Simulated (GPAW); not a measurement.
# Core-hole calculation of the N K edge in wurtzite (GaN)₁₋ₓ(AlN)ₓ at x = 1, part 2 of 2

Aim: the N K edge in wurtzite (GaN)₁₋ₓ(AlN)ₓ at x = 1, one member of a composition series.

GPAW 26.7.0; X-ray absorption from dipole matrix elements to empty bands, plane-wave PAW revPBE.

So far. Step 3 (Ground state of the crystal): The mesh shows a gap of 4.12 eV. The excited electron is kept all the same, so that all members of the series, with or without a gap, are treated alike.

### 5. Spectrum with XCH, N atom 2

The holes are 5.0 Å apart. In GPAW the data set carries the hole's charge, so charge=0 means a charged cell and charge=-1 a neutral one. The excited electron is kept in the cell, where it fills the lowest empty states and screens the hole. After the field has converged, empty bands are computed with the density fixed and the dipole matrix elements are summed.

The absorber has 3 Al at 1.89 Å and 1 Al at 1.90 Å (tetrahedral).

xas.py reads:

```python
import numpy as np
from ase import Atoms
from ase.parallel import parprint, paropen
from gpaw import GPAW, PW, FermiDirac, Mixer, MixerDif, setup_paths
from gpaw.test import gen
setup_paths.insert(0, '.')
gen('N', name='fch1s', xcname='revPBE', corehole=(1, 0, 1), write_xml=True)
from gpaw.mpi import world
world.barrier()

atoms = Atoms('AlNAlNAlNAlNAlNAlNAlNAlN',
    cell=[[6.224, 0, 0],
     [0, 5.390142, 0],
     [0, 0, 4.982]],
    scaled_positions=[[0, 0.9999671, 0.0009807],
     [0, 0.3331804, 0.1189012],
     [0, 0.3333419, 0.5009398],
     [0, 0.0000375, 0.6190182],
     [0.2499991, 0.4999725, 0.0009773],
     [0.2500191, 0.8331778, 0.118902],
     [0.2499991, 0.8333361, 0.5009363],
     [0.2500192, 0.5000397, 0.6190193],
     [0.5, 0.9999781, 0.0009737],
     [0.5, 0.3331775, 0.118902],
     [0.5, 0.333331, 0.5009327],
     [0.5, 0.0000408, 0.6190186],
     [0.7500009, 0.4999725, 0.0009773],
     [0.7499809, 0.8331778, 0.118902],
     [0.7500009, 0.8333361, 0.5009363],
     [0.7499808, 0.5000397, 0.6190193]],
    pbc=True)
atoms.calc = calc = GPAW(legacy_gpaw=True, mode=PW(500, force_complex_dtype=True), xc='revPBE', setups={1: 'fch1s'},
    kpts={'size': (3, 3, 3), 'gamma': True}, occupations=FermiDirac(0.04),
    charge=-1, mixer=Mixer(0.1, 5, 50), maxiter=150,
    convergence={'density': 0.0001, 'eigenstates': 1e-6}, txt='scf.txt')
energy = atoms.get_potential_energy() + calc.get_reference_energy()
ef = calc.get_fermi_level()
out = dict(energy=energy, fermi=ef, forces=atoms.get_forces().tolist())
parprint(f'all-electron energy {energy:.4f} eV, Fermi level {ef:.4f} eV')
ev = np.array([[calc.get_eigenvalues(k, s) for k in range(len(calc.get_ibz_k_points()))] for s in range(calc.get_number_of_spins())])
out['homo'], out['lumo'], out['counts'] = ev[ev < ef].max(), ev[ev > ef].min(), sorted(set((ev < ef).sum((0, 2)).tolist()))
out['filled'] = (ev[:, 0] < ef).sum(1).tolist()

from ase.units import Ha
from gpaw.xas import dipole_matrix_elements
nb = int(calc.get_number_of_electrons() / 2) + 87
top, nb = nb, nb + 8 + nb // 12
nscf = calc.fixed_density(kpts={'size': (4, 4, 5), 'gamma': True}, nbands=nb,
    convergence={'bands': top, 'eigenstates': 5e-3}, maxiter=60, txt='nscf.txt')
cell = atoms.cell.array
ops = [cell.T @ U.T @ np.linalg.inv(cell.T) for U in nscf.wfs.kd.symmetry.op_scc]
filled = [32]  # bands filled in the ground state, by spin
E = np.arange(-6, 30, 0.1)
fwhm = np.interp(E, [4, 25], [0.9, 3.5])
Y, X, zero, highest = 0, 0, 1e9, 1e9
for spin in range(nscf.get_number_of_spins()):
    wfs = nscf.wfs
    mine = wfs.bd.get_slice()  # this rank's bands
    A = dipole_matrix_elements(wfs.setups[1])
    eps = np.zeros((wfs.kd.nibzkpts, nb))
    d = np.zeros((3, A.shape[1], wfs.kd.nibzkpts, nb), complex)
    for kpt in wfs.kpt_u:
        if kpt.s == spin and 1 in kpt.P_ani:
            eps[kpt.k, mine] = kpt.eps_n * Ha
            d[:, :, kpt.k, mine] = (kpt.weight * wfs.nspins / 2) ** 0.5 * np.inner(A, kpt.P_ani[1])
    world.sum(eps)
    world.sum(d)
    T = np.einsum('amkn,bmkn->abkn', d, d.conj()).real
    T = sum(np.einsum('ai,ijkn,bj->abkn', R, T, R) for R in ops) / len(ops)
    empty = np.ones_like(eps, bool) & (np.arange(nb) >= filled[spin])
    zero, highest = min(zero, eps[empty].min()), min(highest, eps[:, top - 1].min())
    lines = [(eps, T, empty)] if spin == 0 else lines + [(eps, T, empty)]
for eps, T, empty in lines:
    f = np.einsum('aakn->akn', T).reshape(3, -1)
    x = eps.ravel() - zero
    w = np.interp(x, E, fwhm) / 2.35482
    g = np.exp(-0.5 * ((E[:, None] - x) / w) ** 2) / (w * (2 * np.pi) ** 0.5)
    Y = Y + (f * empty.ravel()) @ g.T
    X = X + (f * ~empty.ravel()) @ g.T
out.update(E=E.round(2).tolist(), xas=Y.tolist(), xes=X.tolist(), zero=zero, valid=highest - zero, nk=len(eps), nb=nb)
for i in range(0, len(E), 10):
    parprint(f'{E[i]:7.2f}', *(f'{v:10.3e}' for v in Y[:, i]))
import json
with paropen('out.json', 'w') as f:
    json.dump(out, f)
```

Run with:

```
OMP_NUM_THREADS=1 mpirun -n 4 gpaw python xas.py
```

Numbers of over 12 decimals in the logs are rounded to 6 here.

The program printed:

```text
Input parameters:
  charge: -1
  convergence: {density: 0.0001,
                eigenstates: 1e-06}
  kpts: {gamma: True,
         size: (3, 3, 3)}
  maxiter: 150
  mixer: {backend: pulay,
          beta: 0.1,
          method: separate,
          nmaxold: 5,
          weight: 50}
  mode: {ecut: 500.0,
         force_complex_dtype: True,
         name: pw}
  occupations: {fixmagmom: False,
                name: fermi-dirac,
                width: 0.04}
  setups: {1: fch1s}
  xc: revPBE

Initialize ...

[... PAW data sets ...]

Reference energy: -64291.016861  # eV

Spin-paired calculation

[... convergence settings ...]
Symmetries present (total): 2
  [... symmetry matrices ...]

27 k-points: 3 x 3 x 3 Monkhorst-Pack grid
10 k-points in the irreducible part of the Brillouin zone
       k-points in crystal coordinates                weights
   0:     0.00000000    0.00000000    0.00000000          1/27
   1:     0.00000000    0.00000000    0.33333333          2/27
   2:     0.00000000    0.33333333   -0.33333333          2/27
   3:     0.00000000    0.33333333    0.00000000          2/27
   4:     0.00000000    0.33333333    0.33333333          2/27
   5:     0.33333333    0.00000000    0.00000000          2/27
   6:     0.33333333    0.00000000    0.33333333          4/27
   7:     0.33333333    0.33333333   -0.33333333          4/27
   8:     0.33333333    0.33333333    0.00000000          4/27
   9:     0.33333333    0.33333333    0.33333333          4/27

Wave functions: Plane wave expansion
  Cutoff energy: 500.000 eV
  Number of coefficients (min, max): 4214, 4279
  Pulay-stress correction: 0.000000 eV/Ang^3 (de/decut=0.000000)
  Using FFTW library
  Wavefunction extrapolation:
    Improved wavefunction reuse through dual PAW basis

Occupation numbers: Fermi-Dirac:
  width: 0.0400  # eV

Eigensolver
   Davidson(niter=2)

Densities:
  Coarse grid: 35*28*27 grid
  Fine grid: 70*56*54 grid
  Total Charge: 0.000000

Density mixing:
  Method: separate
  Backend: pulay
  Linear mixing parameter: 0.1
  old densities: 5
  Width of damping distribution: 1.1
  Damping of long wavelength oscillations: 50

[... Hamiltonian set-up ...]
Number of atoms: 16
Number of atomic orbitals: 64
Number of bands in calculation: 43
Number of valence electrons: 65
Bands to converge: occupied

... initialized

Initializing position-dependent things.

Density initialized from atomic densities
Creating initial wave functions:
  43 bands from LCAO basis set

Positions:
   0 Al     0.000000    5.389965    0.004886    ( 0.0000,  0.0000,  0.0000)
   1 N      0.000000    1.795890    0.592366    ( 0.0000,  0.0000,  0.0000)
   2 Al     0.000000    1.796760    2.495682    ( 0.0000,  0.0000,  0.0000)
   3 N      0.000000    0.000202    3.083949    ( 0.0000,  0.0000,  0.0000)
   4 Al     1.555994    2.694923    0.004869    ( 0.0000,  0.0000,  0.0000)
   5 N      1.556119    4.490947    0.592370    ( 0.0000,  0.0000,  0.0000)
   6 Al     1.555994    4.491800    2.495665    ( 0.0000,  0.0000,  0.0000)
[...]
13 N      4.667881    4.490947    0.592370    ( 0.0000,  0.0000,  0.0000)
  14 Al     4.668006    4.491800    2.495665    ( 0.0000,  0.0000,  0.0000)
  15 N      4.667880    2.695285    3.083954    ( 0.0000,  0.0000,  0.0000)

Unit cell:
           periodic     x           y           z      points  spacing
  1. axis:    yes    6.224000    0.000000    0.000000    35     0.1778
  2. axis:    yes    0.000000    5.390142    0.000000    28     0.1925
  3. axis:    yes    0.000000    0.000000    4.982000    27     0.1845

  Lengths:   6.224000   5.390142   4.982000
  Angles:   90.000000  90.000000  90.000000

Effective grid spacing dv^(1/3) = 0.1849

iter:   1  -138.097977
iter:   2  -130.553743   -1.12  -0.61
iter:   3  -121.652607   -0.49  -0.71
iter:   4  -121.729969   -2.14  -1.08
iter:   5  -121.927370   -2.18  -1.19
iter:   6  -121.913360   -1.88  -1.77
iter:   7  -121.831736   -2.48  -1.82
iter:   8  -121.832037   -3.66  -2.41
iter:   9  -121.831674c  -3.46  -2.58
iter:  10  -121.829874c  -4.14  -2.55
iter:  11  -121.829909c  -4.94  -3.14
iter:  12  -121.829845c  -5.25  -3.24
iter:  13  -121.829839c  -6.68c -3.36
iter:  14  -121.829830c  -6.46c -3.48
iter:  15  -121.829831c  -7.00c -3.91
iter:  16  -121.829827c  -6.16c -3.91
iter:  17  -121.829825c  -6.61c -3.89
iter:  18  -121.829826c  -7.46c -4.51c

Converged after 18 iterations.

Dipole moment: (-0.000000, 4.264277, -7.103296) |e|*Ang

Energy contributions relative to reference atoms: (reference = -64291.016861)

Kinetic:       +130.972573
Potential:     -110.586872
External:        +0.000000
XC:            -141.613798
Entropy (-ST):   -0.011382
Local:           -0.596038
SIC:             +0.000000
--------------------------
Free energy:   -121.835517
Extrapolated:  -121.829826

Showing only first 2 kpts
 Kpt  Band  Eigenvalues  Occupancy
  0    30      6.06673    2.00000
  0    31      6.16401    2.00000
  0    32      9.93581    2.00000
  0    33     11.87808    0.00000

  1    30      5.92002    2.00000
  1    31      5.94663    2.00000
  1    32     10.94361    1.99988
[...]
Fermi level: 11.33399

No gap
No difference between direct/indirect transitions

Forces in eV/Ang:
  0 Al    0.00000   -1.19460   -0.50383
  1 N     0.00000   -0.08595    0.37518
  2 Al    0.00000    0.08902    1.12650
  3 N     0.00000    0.39054   -0.09386
  4 Al    1.03985    0.60242   -0.50961
  5 N    -0.36243    0.06131    0.07481
  6 Al    0.22948    0.03149    0.01520
[...]
13 N     0.36243    0.06131    0.07481
 14 Al   -0.22948    0.03149    0.01520
 15 N     0.34531   -0.17907   -0.01234
Scalar-relativistic atomic revPBE calculation for N (Nitrogen, Z=7)
Core hole in 1s state (1s occupation: 1.0)
300 radial gridpoints.
|------------------------------------------------|
|------------------------------------------------|
[... the atom generator's iteration count ...]

Energy contributions:
-------------------------
Kinetic:      +38.936128
XC:            -4.786896
Potential:    -73.200244
-------------------------
Total:        -39.051011

state      eigenvalue         ekin         rmax
-----------------------------------------------
1s^1.0 :   -16.795651    23.734607        0.144
2s^2.0 :    -1.346526     3.193993        0.909
2p^3.0 :    -0.919464     2.937845        0.789
-----------------------------------------------
(units: Bohr and Hartree)

Generating PAW setup
Kinetic energy of the core from tauc = 23.749741
Cutoffs:
rc(s)=1.140
rc(p)=1.000
rc(d)=1.090
rc(vbar)=1.120
rc(comp)=1.090
rc(nct)=1.140

Kinetic energy of the core states: 23.734607
Charge: 1.0
Core electrons: 1.0
Valence electrons: 5.0
Pseudo-core charge: 0.003676
Shape function alpha=8.417
Pseudo-electron charge 4.919007
state    eigenvalue         norm
--------------------------------
2s(2) :    -1.346526     1.101578
*s    :    -0.346526
2p(3) :    -0.919464     0.904058
*p    :     0.080536
*d    :     0.000000
--------------------------------

Diagonalizing with gridspacing h=0.050

state   all-electron     PAW
-------------------------------
2s:      -1.346526    -1.348014
2p:      -0.919464    -0.923525
*d:                   -0.068331
*f:                   -0.014296
-------------------------------
all-electron energy -64412.8467 eV, Fermi level 11.3340 eV
[...]
27.00  9.020e-05  9.161e-05  9.428e-05
  28.00  9.815e-05  9.577e-05  9.249e-05
  29.00  9.280e-05  8.866e-05  8.139e-05
```

Run time: 72 s. Hardware: 4 MPI ranks of Intel Xeon Platinum 8488C (Sapphire Rapids), shared host; peak memory 0.4 GiB; 4.8 min of CPU time.

The N K spectrum, N atom 2, excited-electron core hole (neutral cell) (energy from the bottom of the conduction band, which holds the excited electron; intensity scaled to a mean of 1 over the first 20 eV; polarised curves are means over the symmetry-equivalent atoms):

```
E (eV)  isotropic  ε ⊥ c  ε ∥ c
 -2.00       0.00   0.00   0.00
 -1.25       0.00   0.00   0.00
 -0.50       0.00   0.00   0.00
  0.25       0.02   0.02   0.01
  1.00       0.20   0.20   0.21
  1.75       1.18   1.11   1.31
  2.50       1.97   1.92   2.06
  3.25       1.44   1.38   1.56
  4.00       1.38   1.50   1.12
  4.75       2.08   2.37   1.49
  5.50       2.00   2.03   1.95
  6.25       1.56   1.52   1.64
  7.00       1.91   1.65   2.43
  7.75       1.93   1.74   2.29
  8.50       1.20   1.19   1.23
  9.25       0.70   0.82   0.47
 10.00       0.58   0.72   0.32
 10.75       0.66   0.77   0.46
 11.50       0.68   0.70   0.65
 12.25       0.57   0.52   0.67
 13.00       0.43   0.38   0.54
 13.75       0.40   0.37   0.45
 14.50       0.46   0.45   0.46
 15.25       0.50   0.50   0.50
 16.00       0.52   0.50   0.57
 16.75       0.60   0.55   0.68
 17.50       0.75   0.72   0.83
 18.25       0.93   0.92   0.94
 19.00       1.05   1.08   0.99
 19.75       1.12   1.18   1.00
 20.50       1.17   1.24   1.02
 21.25       1.19   1.26   1.05
 22.00       1.16   1.21   1.07
 22.75       1.07   1.07   1.06
 23.50       0.93   0.89   1.01
```

Main maxima below 23 eV (height): 2.4 eV (1.97), 5.1 eV (2.24), 7.4 eV (2.07), 11.2 eV (0.69) and 21.3 eV (1.19). A K edge sees empty p states on the absorber.

The total-energy difference is 407.61 eV. One term is added: -7.82 eV, since the hole is spin-paired here and a spin-polarised one costs that much less in the free atom (computed apart). The photon energy is then 399.79 eV. The functional leaves an error of a few eV in such absolute values.

### 6. Summary of results

```yaml
absorber_and_edge: N K, atom 2 of the ground-state input (counted from 1)
surroundings: 3 Al at 1.89 Å and 1 Al at 1.90 Å (tetrahedral)
highest_intensity_below_16_ev: 5.1 eV above the zero, height 2.24
photon_energy_of_the_zero_with_the_added_terms: 399.8 eV (raw 407.6 eV; uncertain by a few eV)
```

**Reading.** The N K edge of atom 2, with 3 Al at 1.89 Å and 1 Al at 1.90 Å (tetrahedral), has its highest intensity of the first 16 eV at 5.1 eV above the zero, near 405 eV in photon energy (uncertain by a few eV), 2.2 times the mean level of the first 20 eV (Gaussian full width 0.9 eV up to 4 eV, rising linearly to 3.5 eV at 25 eV). At the N K edge of atom 2 polarisation matters most near 4.7 eV, where the curves differ by 0.9 on this scale. The holes are only 5.0 Å apart, so the shape is probably not converged with cell size; no larger cell was run here. The mesh is coarse (0.29 Å⁻¹ between points), so small maxima may be mesh ripples.

[Banner, clock and machine lines of the logs are left out without a mark of their own.]

[Logs are printed without paths, hosts, clocks, repeated set-up lines and the standing remarks that a program may print on its own settings, such as how far it seeks lower states.]

[Hosts, paths, dates, database ids (printed as entryN), source tags and the programs' standing remarks are cut or masked in the printed files.]

[Lists of maxima count a maximum above −3 eV only where it reaches 4 % of the highest in the window and stands out from its surroundings by 2 % of it (1.5 % where it reaches 55 %); shoulders and weaker maxima are passed over, and of the rest the first, up to two pre-edge ones and the few strongest are named.]
